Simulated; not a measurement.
# HfRe in the Bh ordering: lattice stability ahead of a resistivity run

Question: is the lattice of HfRe in the Bh ordering stable, and if so, what are its coupling constant and resistivity?

Calculated with an electronic-structure code; DFT PBEsol, scalar-relativistic, plane waves, PAW.

The structure was built from a prototype and need not be the compound's stable phase.

## Step 1: The starting structure

It takes space group P-6m2 (No. 187, hexagonal). The conventional cell has a = 2.973 Å, b = 2.973 Å, c = 4.854 Å, α = 90.00°, β = 90.00°, γ = 120.00°. Hf has 6 Hf at 2.97 Å and 6 Re at 2.97 Å nearest. Nearest to Re lie 6 Re at 2.97 Å and 6 Hf at 2.97 Å. Farther neighbours are not listed.

Structure file:

```cif
data_structure
_symmetry_space_group_name_H-M 'P 1'
_symmetry_Int_Tables_number 1
_cell_length_a 2.9727
_cell_length_b 2.9727
_cell_length_c 4.8544
_cell_angle_alpha 90.000
_cell_angle_beta 90.000
_cell_angle_gamma 120.000
_cell_volume 37.15
loop_
_atom_site_label
_atom_site_type_symbol
_atom_site_fract_x
_atom_site_fract_y
_atom_site_fract_z
_atom_site_occupancy
Hf1 Hf 0.33333 0.66667 0.25000 1
Re2 Re 0.66667 0.33333 0.75000 1
```

## Step 2: Rough relaxation

Large forces or a large pressure at the start call for a first relaxation with loose thresholds.

Contents of input.yaml:

```yaml
crystal:
  lattice:
    - [2.97267, 0.0, 0.0]
    - [-1.48633, 2.57441, 0.0]
    - [0.0, 0.0, 4.85437]
  atoms:
    - { symbol: Hf, position: [0.33333333, 0.66666667, 0.25] }
    - { symbol: Re, position: [0.66666667, 0.33333333, 0.75] }
kpoints:
  mp_grid: { grid: [9, 9, 4] }
hamiltonian:
  xc: pbesol
scf:
  occupations: { method: gaussian, width: 0.1 }
output:
  forces: true
  stress: true
  eigenvalues: true
relax:
  adjacent_minimum: "off"
  f_tol: 0.05
  max_steps: 80
  cell: { stress_tol: 0.5 }
```

Launch:

```console
dft run input.yaml --threads 4 --pin off --max-ram 8192MiB --backend cpu --events-out ev --progress --plain --runs-dir out
```

Numbers of over 12 decimals in the logs are rounded to 6 here.

The program printed:

```text
The last accepted step is kept in <dir> (removed where the run ends without a failure and the disk answers)
Engine: dft, aarch64-unknown-linux-gnu
Pseudopotentials: kind: paw
Pseudopotential: Hf, paw, valence charge 26, recommended cutoff 420 eV (normal), Hf.paw
Pseudopotential: Re, paw, valence charge 15, recommended cutoff 420 eV (normal), Re.paw
Functional definition: PBEsol
  exchange = pbesol_x
  correlation = pbesol_c
Crystal: 2 atoms, lattice volume = 37.150 Å³
Basis set: ecut = 420 eV, 701 PW (Γ), exchange–correlation on 40×40×72 points (8 copies of the dense FFT grid, shifted against one another)
Bands: 25, of which v1, the nominal top of the filled ones, is band 21 counted from 1 (20 counted from 0)
Symmetry: 12 space group operations
Space group: P-6m2 (ITA 187), of the structure as read, at distance tolerance 3.3e-5 Å
k-points: 36 of 324 (time reversal used)
Non-local potential: Hf, projectors of the file, l = 0: 3, l = 1: 2, l = 2: 2, l = 3: 3
Non-local potential: Re, projectors of the file, l = 0: 3, l = 1: 2, l = 2: 2, l = 3: 1
PAW form: soft (Blöchl's): semilocal exchange-correlation on the pseudo side does not see the compensation charge
PAW frozen core: Hf, regenerated for the run's functional, and the local potential with it (the file was generated under x = pbe(κ = 0.804, μ = 0.219515), c = pbe(β = 0.066725))
PAW frozen core: Re, regenerated for the run's functional, and the local potential with it (the file was generated under x = pbe(κ = 0.804, μ = 0.219515), c = pbe(β = 0.066725))
PAW one-centre angular grid: Hf, 590 points (default); XC on 64 Gauss nodes
PAW one-centre angular grid: Re, 590 points (default); XC on 64 Gauss nodes
Initial density: superposition of atomic densities (neutral atoms: chi_scale 0, normalization atom), corrected by the library's trained network
Initial wavefunctions: pseudopotential atomic-orbital guess
Functional: x = pbesol(κ = 0.804, μ = 0.123457), c = pbesol(β = 0.046)
SCF iter   1: F=—  HF=-26334.479501 eV  |F-HF|=—  |Δ(HF+E_count)|=         —  Δρ=9.30e-3  dr2=5.42e-2  ethr=1.77e-3  ⟨swp⟩=5.0  Hψ=3388  notcnv=0
preconditioner: auto → Kerker (q_TF=auto, 2.774 Å⁻¹)  [metal: Δε(μ)=0.015 eV  Ē_g=14.268 eV  σ=0.100 eV  W_gap=0.09  n_scr=22 (ndim 8)  ℏωp=33.9 eV  f_vac=0.000  D(μ)=3.03/eV (n_scr^D=34)]
SCF iter   2: F=—  HF=-26334.473298 eV  |F-HF|=—  |Δ(HF+E_count)|=   6.20e-3  Δρ=5.51e-3  dr2=2.02e-2  ethr=1.32e-4  ⟨swp⟩=1.1  Hψ=1193  notcnv=0
SCF iter   3: F=—  HF=-26334.469196 eV  |F-HF|=—  |Δ(HF+E_count)|=   4.10e-3  Δρ=8.98e-4  dr2=2.93e-4  ethr=4.92e-5  ⟨swp⟩=2.0  Hψ=1010  notcnv=0  defer=1
SCF iter   4: F=—  HF=-26334.469159 eV  |F-HF|=—  |Δ(HF+E_count)|=   3.70e-5  Δρ=3.45e-4  dr2=3.29e-5  ethr=7.14e-7  ⟨swp⟩=2.1  Hψ=1605  notcnv=0  defer=1
SCF iter   5: F=—  HF=-26334.469110 eV  |F-HF|=—  |Δ(HF+E_count)|=   4.87e-5  Δρ=1.12e-4  dr2=4.40e-6  ethr=8.03e-8  ⟨swp⟩=2.5  Hψ=1625  notcnv=0  defer=1
SCF iter   6: F=—  HF=-26334.469105 eV  |F-HF|=—  |Δ(HF+E_count)|=   4.97e-6  Δρ=4.28e-5  dr2=6.39e-7  ethr=1.07e-8  ⟨swp⟩=2.1  Hψ=1405  notcnv=0  defer=1
SCF iter   7: F=-26334.469105 eV  HF=-26334.469105 eV  |F-HF|=4.18e-8  |Δ(HF+E_count)|=   3.47e-8  Δρ=1.25e-5  dr2=5.67e-8  ethr=2.44e-10  ⟨swp⟩=5.4  Hψ=3750  notcnv=0
SCF 1 converged in 7 iterations: F = -26334.469105 eV  dr2 = 5.67e-8
  greatest PAW one-centre occupation: 0.999 electrons in one spin orbital (limit 2), on the Re atom at site 1 (counted from 0), in its partial waves of l = 0
relax step   1: F+E_penalty+E_count = -26334.46910507 eV  Δ(F+E_penalty+E_count) = +0.000e0 eV  max|allowed force component| = 4.857e-17 eV/Å  Δτ_max = 0.0000 Å  P = -12.967 GPa  Ω = 37.150 Å³  (7 SCF iters, dr2 threshold 1.00e-7 eV, accepted)
Crystal: 2 atoms, lattice volume = 32.883 Å³
Basis set: ecut = 420 eV, 639 PW (Γ), exchange–correlation on 40×40×72 points (8 copies of the dense FFT grid, shifted against one another)
Initial density: handed on by an earlier stage of this run
Initial wavefunctions: those handed on with the density
iter 1 solved again at ethr=1.20e-3 eV; its pass at ethr=3.10e-3 eV (dr2=4.93e-1 eV) is discarded
SCF iter   1: F=—  HF=-26334.581734 eV  |F-HF|=—  |Δ(HF+E_count)|=         —  Δρ=2.03e-2  dr2=4.94e-1  ethr=1.20e-3  ⟨swp⟩=1.0  Hψ=4617  notcnv=0
preconditioner: auto → Kerker (q_TF=auto, 2.830 Å⁻¹)  [metal: Δε(μ)=0.046 eV  Ē_g=14.622 eV  σ=0.100 eV  W_gap=0.25  n_scr=10 (ndim 8)  ℏωp=36.1 eV  f_vac=0.000  D(μ)=2.96/eV (n_scr^D=34)]
SCF iter   2: F=—  HF=-26334.547909 eV  |F-HF|=—  |Δ(HF+E_count)|=   3.38e-2  Δρ=1.15e-2  dr2=1.61e-1  ethr=1.20e-3  ⟨swp⟩=1.0  Hψ=901  notcnv=0
SCF iter   3: F=—  HF=-26334.531140 eV  |F-HF|=—  |Δ(HF+E_count)|=   1.68e-2  Δρ=1.79e-3  dr2=1.11e-3  ethr=3.94e-4  ⟨swp⟩=1.9  Hψ=961  notcnv=0
SCF iter   4: F=—  HF=-26334.531097 eV  |F-HF|=—  |Δ(HF+E_count)|=   4.29e-5  Δρ=9.75e-4  dr2=4.79e-4  ethr=2.72e-6  ⟨swp⟩=2.6  Hψ=1686  notcnv=0
SCF iter   5: F=—  HF=-26334.530565 eV  |F-HF|=—  |Δ(HF+E_count)|=   5.33e-4  Δρ=2.90e-4  dr2=1.44e-5  ethr=1.17e-6  ⟨swp⟩=2.0  Hψ=1598  notcnv=0
SCF iter   6: F=—  HF=-26334.530550 eV  |F-HF|=—  |Δ(HF+E_count)|=   1.42e-5  Δρ=7.16e-5  dr2=1.56e-6  ethr=3.50e-8  ⟨swp⟩=2.5  Hψ=1639  notcnv=0
SCF iter   7: F=—  HF=-26334.530550 eV  |F-HF|=—  |Δ(HF+E_count)|=   2.80e-7  Δρ=1.66e-5  dr2=7.70e-8  ethr=4.88e-10  ⟨swp⟩=6.5  Hψ=4385  notcnv=0
SCF iter   8: F=-26334.530550 eV  HF=-26334.530550 eV  |F-HF|=2.35e-8  |Δ(HF+E_count)|=   3.83e-8  Δρ=5.59e-6  dr2=1.15e-8  ethr=1.88e-10  ⟨swp⟩=4.2  Hψ=3219  notcnv=0
SCF 2 converged in 8 iterations: F = -26334.530550 eV  dr2 = 1.15e-8
relax step   2: F+E_penalty+E_count = -26334.53055004 eV  Δ(F+E_penalty+E_count) = -6.144e-2 eV  max|allowed force component| = 1.388e-17 eV/Å  Δτ_max = 0.0000 Å  P = +11.654 GPa  Ω = 32.883 Å³  energy of the carried Pulay correction = +2.283e-3 eV  (8 SCF iters, dr2 threshold 2.00e-7 eV, accepted)
Crystal: 2 atoms, lattice volume = 34.728 Å³
Basis set: ecut = 420 eV, 687 PW (Γ), exchange–correlation on 40×40×72 points (8 copies of the dense FFT grid, shifted against one another)
iter 1 solved again at ethr=5.52e-4 eV; its pass at ethr=3.10e-3 eV (dr2=2.26e-1 eV) is discarded
SCF iter   1: F=—  HF=-26334.613482 eV  |F-HF|=—  |Δ(HF+E_count)|=         —  Δρ=1.33e-2  dr2=2.26e-1  ethr=5.52e-4  ⟨swp⟩=1.0  Hψ=4856  notcnv=0
preconditioner: auto → Kerker (q_TF=auto, 2.805 Å⁻¹)  [metal: Δε(μ)=0.042 eV  Ē_g=14.341 eV  σ=0.100 eV  W_gap=0.23  n_scr=10 (ndim 8)  ℏωp=35.1 eV  f_vac=0.000  D(μ)=3.06/eV (n_scr^D=34)]
SCF iter   2: F=—  HF=-26334.598665 eV  |F-HF|=—  |Δ(HF+E_count)|=   1.48e-2  Δρ=7.22e-3  dr2=7.01e-2  ethr=5.52e-4  ⟨swp⟩=1.0  Hψ=900  notcnv=0
SCF iter   3: F=—  HF=-26334.591877 eV  |F-HF|=—  |Δ(HF+E_count)|=   6.79e-3  Δρ=1.04e-3  dr2=5.19e-4  ethr=1.71e-4  ⟨swp⟩=1.2  Hψ=912  notcnv=0
SCF iter   4: F=—  HF=-26334.591826 eV  |F-HF|=—  |Δ(HF+E_count)|=   5.13e-5  Δρ=3.73e-4  dr2=2.76e-5  ethr=1.26e-6  ⟨swp⟩=2.0  Hψ=1601  notcnv=0
SCF iter   5: F=—  HF=-26334.591809 eV  |F-HF|=—  |Δ(HF+E_count)|=   1.70e-5  Δρ=1.13e-4  dr2=4.97e-6  ethr=6.74e-8  ⟨swp⟩=2.5  Hψ=1625  notcnv=0
SCF iter   6: F=—  HF=-26334.591801 eV  |F-HF|=—  |Δ(HF+E_count)|=   8.42e-6  Δρ=5.37e-5  dr2=1.34e-6  ethr=1.21e-8  ⟨swp⟩=2.0  Hψ=1462  notcnv=0
SCF iter   7: F=-26334.591799 eV  HF=-26334.591799 eV  |F-HF|=1.66e-7  |Δ(HF+E_count)|=   1.30e-6  Δρ=1.87e-5  dr2=1.62e-7  ethr=4.88e-10  ⟨swp⟩=3.9  Hψ=4116  notcnv=0
the search or the solves at the SCF's close seem to have found levels that the self-consistency loop had missed (the run counts 1). By its estimate they hold under 1e-12 electrons; where the run keeps them, the occupations were computed again with them
SCF 3 converged in 7 iterations: F = -26334.591799 eV  dr2 = 1.62e-7
relax step   3: F+E_penalty+E_count = -26334.59179913 eV  Δ(F+E_penalty+E_count) = -6.125e-2 eV  max|allowed force component| = 0.000e0 eV/Å  Δτ_max = 0.0000 Å  P = -0.749 GPa  Ω = 34.728 Å³  energy of the carried Pulay correction = +1.265e-3 eV  (7 SCF iters, dr2 threshold 2.00e-7 eV, accepted)
[...]
relax step   4: F+E_penalty+E_count = -26334.60314625 eV  Δ(F+E_penalty+E_count) = -1.135e-2 eV  max|allowed force component| = 1.203e-16 eV/Å  Δτ_max = 0.0000 Å  P = -0.341 GPa  Ω = 34.684 Å³  energy of the carried Pulay correction = +1.291e-3 eV  (6 SCF iters, dr2 threshold 2.00e-7 eV, accepted)
[...]
relax step   5: F+E_penalty+E_count = -26334.67086621 eV  Δ(F+E_penalty+E_count) = -6.772e-2 eV  max|allowed force component| = 9.252e-17 eV/Å  Δτ_max = 0.0000 Å  P = +2.725 GPa  Ω = 34.363 Å³  energy of the carried Pulay correction = +1.477e-3 eV  (8 SCF iters, dr2 threshold 2.00e-7 eV, accepted)
[...]
relax step   6: F+E_penalty+E_count = -26334.73112607 eV  Δ(F+E_penalty+E_count) = -6.026e-2 eV  max|allowed force component| = 9.252e-17 eV/Å  Δτ_max = 0.0000 Å  P = +4.260 GPa  Ω = 34.605 Å³  energy of the carried Pulay correction = +1.360e-3 eV  (8 SCF iters, dr2 threshold 2.00e-7 eV, accepted)
[...]
relax step   7: F+E_penalty+E_count = -26334.61013513 eV  Δ(F+E_penalty+E_count) = +1.210e-1 eV  max|allowed force component| = 7.401e-17 eV/Å  Δτ_max = 0.0000 Å  P = -13.045 GPa  Ω = 38.374 Å³  energy of the carried Pulay correction = -5.670e-4 eV  (8 SCF iters, dr2 threshold 2.00e-7 eV, rejected (line search))
[...]
relax step   8: F+E_penalty+E_count = -26334.74054138 eV  Δ(F+E_penalty+E_count) = -9.415e-3 eV  max|allowed force component| = 1.850e-16 eV/Å  Δτ_max = 0.0000 Å  P = +0.006 GPa  Ω = 35.391 Å³  energy of the carried Pulay correction = +9.418e-4 eV  (11 SCF iters, accepted)
Basis set: ecut = 420 eV, 685 PW (Γ), exchange–correlation on 48×48×60 points (8 copies of the dense FFT grid, shifted against one another)
Initial wavefunctions: pseudopotential atomic-orbital guess (no wavefunctions were taken with the density)
iter 1 solved again at ethr=1.17e-8 eV; its pass at ethr=3.10e-3 eV (dr2=4.80e-6 eV) is discarded
SCF iter   1: F=—  HF=-26334.740521 eV  |F-HF|=—  |Δ(HF+E_count)|=         —  Δρ=2.58e-4  dr2=2.38e-6  ethr=1.17e-8  ⟨swp⟩=3.2  Hψ=6033  notcnv=0
preconditioner: auto → Kerker (q_TF=auto, 2.796 Å⁻¹)  [metal: Δε(μ)=0.097 eV  Ē_g=14.472 eV  σ=0.100 eV  W_gap=0.46  n_scr=20 (ndim 8)  ℏωp=34.8 eV  f_vac=0.000  D(μ)=1.33/eV (n_scr^D=8)]
SCF iter   2: F=—  HF=-26334.740518 eV  |F-HF|=—  |Δ(HF+E_count)|=   3.26e-6  Δρ=1.40e-4  dr2=9.32e-7  ethr=5.80e-9  ⟨swp⟩=2.0  Hψ=1404  notcnv=0
SCF iter   3: F=—  HF=-26334.740518 eV  |F-HF|=—  |Δ(HF+E_count)|=   4.00e-7  Δρ=5.87e-5  dr2=1.39e-7  ethr=2.27e-9  ⟨swp⟩=2.8  Hψ=1796  notcnv=0
SCF iter   4: F=—  HF=-26334.740518 eV  |F-HF|=—  |Δ(HF+E_count)|=   8.11e-8  Δρ=4.63e-6  dr2=5.20e-9  ethr=3.39e-10  ⟨swp⟩=2.3  Hψ=1575  notcnv=0
iter 5 did not close the SCF: its close was put off for the readings that it lacked (scf_convergence_deferred on its scf_iter line)
SCF iter   5: F=-26334.740518 eV  HF=-26334.740518 eV  |F-HF|=3.20e-10  |Δ(HF+E_count)|=   1.17e-9  Δρ=1.07e-6  dr2=2.51e-10  ethr=1.27e-11  ⟨swp⟩=2.0  Hψ=1604  notcnv=0
SCF iter   6: F=-26334.740518 eV  HF=-26334.740518 eV  |F-HF|=2.91e-11  |Δ(HF+E_count)|=  6.55e-11  Δρ=2.10e-7  dr2=1.31e-11  ethr=1.00e-12  ⟨swp⟩=2.8  Hψ=3355  notcnv=0
SCF 9 converged in 6 iterations: F = -26334.740518 eV  dr2 = 1.31e-11
relax step   9: F+E_penalty+E_count = -26334.74051803 eV  Δ(F+E_penalty+E_count) = +2.335e-5 eV  max|allowed force component| = 1.295e-16 eV/Å  Δτ_max = 0.0000 Å  P = +0.005 GPa  Ω = 35.391 Å³  stress off target by 2.16e-1 GPa  SCF on the basis re-selected at this cell (its energy is not comparable with the rows above)  (6 SCF iters)
basis re-selected at this cell: Δ(F+E_penalty+E_count) = +2.335e-5 eV, ΔP = -0.001 GPa vs the last step (what re-selecting the basis moved, of the pressure what is left beyond the Pulay correction that the steps carried, after the strain that the cell walked since its last selection, with what the two solves' SCF thresholds leave and, on support functions, any second-order correction that the steps lacked; it is no measure of the basis error at this ecutwfc). The dense FFT grid was sized anew with the basis: this SCF ran on 24×24×30 points, the steps before it on 20×20×36, so part of this shift can come from that change (see relax.cell in the input reference). [rest of the remark cut]
SCF converged after 6 iterations
Free energy (F): -26334.740518 eV
Harris-Foulkes:  -26334.740518 eV  (|F-HF|=2.91e-11)
Internal energy: -26334.733861 eV  (E = F + TS)
E sigma→0 (E₀):  -26334.737190 eV
Entropy (-TS):   -0.006657 eV (-3.328 meV/atom)
Fermi energy:    22.271967 eV
--- Per-component energies (eV) ---
  E_band       = 17.562688
  E_kinetic    = 968.872483
  E_local      = -5857.445657  (includes V_loc(G=0)·N_el)
  E_nonlocal   = -1183.389018
  E_hartree    = 2695.654176
  E_xc         = -699.426815
  E_vxc        = -570.751625  (∫ρ·V_xc dr)
  E_paw        = -15340.743789  (= ΣΔE_a)
  E_vpaw       = 1268.968433  (= ΣTr[D̂ρ^β])
  E_aug_tail   = -0.000078  (compensation charges beyond the density's cutoff)
  E_ewald      = -6919.739516
  E_core_change = 1.484353  (= ΣΔE_core)
  E_smearing   = -0.006657  (= −TS)
  E_closure    = 0.000000  (closes the sum)
  Σ components = -26334.740518   (vs F -26334.740518, Δ=0.00e0)
--- Forces (eV/Å), atoms counted from 1 ---
  atom   1  Hf     0.00000000    -0.00000000     0.00000000
  atom   2  Re    -0.00000000     0.00000000    -0.00000000
  max |Σ_I F_I| component: 3.70e-17 eV/Å
--- Stress (GPa, compression-positive) ---
       -0.100542      -0.000000      -0.000000
       -0.000000      -0.100542       0.000000
       -0.000000       0.000000       0.215504
  P = ⅓ Tr σ = 0.0048 GPa (0.048 kbar)
--- Band table (eV; the first three rows and the last of 36) ---
  k-point 0: bands = [... 17 lower, 21.1211, 21.1211, 22.0950, 22.0950, 23.9556, 23.9556, 24.3978, 25.4255]
  k-point 1: bands = [... 17 lower, 20.6664, 20.6664, 21.8532, 21.8532, 22.9121, 24.5205, 24.8045, 24.8045]
  k-point 2: bands = [... 17 lower, 20.5701, 20.5701, 21.2265, 21.2265, 21.5148, 23.7310, 26.4398, 26.4398]
  k-point 35: bands = [... 17 lower, 19.6238, 19.8425, 20.7341, 22.2122, 23.9183, 24.2453, 24.3771, 27.2700]
--- Relaxed structure (8 steps of the walk, 7 accepted, 1 SCFs on fresh bases) ---
  F+E_penalty+E_count = -26334.74051803 eV   max|allowed force component| = 1.295e-16 eV/Å   (the final SCF, on the basis selected at the relaxed cell)
  cell:  # Å, volume = 35.3914 Å³
    - [3.130664, -3.040177216806509e-6, 0.0]
    - [-1.565329, 2.711236, 0.0]
    - [0.0, 0.0, 4.169604]
  atoms:
    - { symbol: Hf, position: [0.333333, 0.666667, 0.250000] }
    - { symbol: Re, position: [0.666667, 0.333333, 0.750000] }
```

Elapsed: 9.1 s, on 4 threads of Arm Neoverse V2, shared host; peak memory 0.37 GiB.

Relaxation path:

| step | energy less that of the first step (eV) | largest force component (eV/Å) | pressure (GPa) | volume (Å³) |
| --- | --- | --- | --- | --- |
| 1 | 0.0000 | 0.0000 | -12.97 | 37.15 |
| 2 | -0.0614 | 0.0000 | 11.65 | 32.88 |
| 3 | -0.1227 | 0.0000 | -0.75 | 34.73 |
| 4 | -0.1340 | 0.0000 | -0.34 | 34.68 |
| 5 | -0.2018 | 0.0000 | 2.72 | 34.36 |
| 6 | -0.2620 | 0.0000 | 4.26 | 34.61 |
| 7 | -0.1410 | 0.0000 | -13.05 | 38.37 |
| 8 | -0.2714 | 0.0000 | 0.01 | 35.39 |
| 9* | -0.2714 | 0.0000 | 0.00 | 35.39 |

Relaxation steps marked * repeat the geometry before them on a plane-wave basis chosen anew for their cell, so energy and pressure can jump there. Relaxation step 7 was tried and not accepted.

Forces are held to the 12 operations that the run works with; a distortion that breaks them can't arise in this run.

| cell as run | before | after | change |
| --- | --- | --- | --- |
| a (Å) | 2.973 | 3.131 | +5.3 % |
| b (Å) | 2.973 | 3.131 | +5.3 % |
| c (Å) | 4.854 | 4.170 | -14.1 % |
| volume (Å³/atom) | 18.57 | 17.70 | -4.7 % |

The relaxed structure:

```xyz
2
Lattice="3.1307 0.0000 0.0000 -1.5653 2.7112 0.0000 0.0000 0.0000 4.1696" Properties=species:S:1:pos:R:3 pbc="T T T"
Hf    0.0000    1.8075    1.0424
Re    1.5653    0.9037    3.1272
```

Numbers from this step:

| Item | Value |
| --- | --- |
| pressure | 0.004807 GPa |
| volume per atom | 17.70 Å³ |
| metallic on mesh | yes |
| gap on the k-mesh | 0 eV |

The largest force is now zero by symmetry and the largest stress component 0.22 GPa.

(Part 1 of 3 ends here.)

[Logs are printed without paths, hosts, clocks, repeated set-up lines and the standing remarks that a program may print on its own settings, such as how far it seeks lower states.]

[Hosts, paths, dates, database ids (printed as entryN), source tags and the programs' standing remarks are cut or masked in the printed files.]
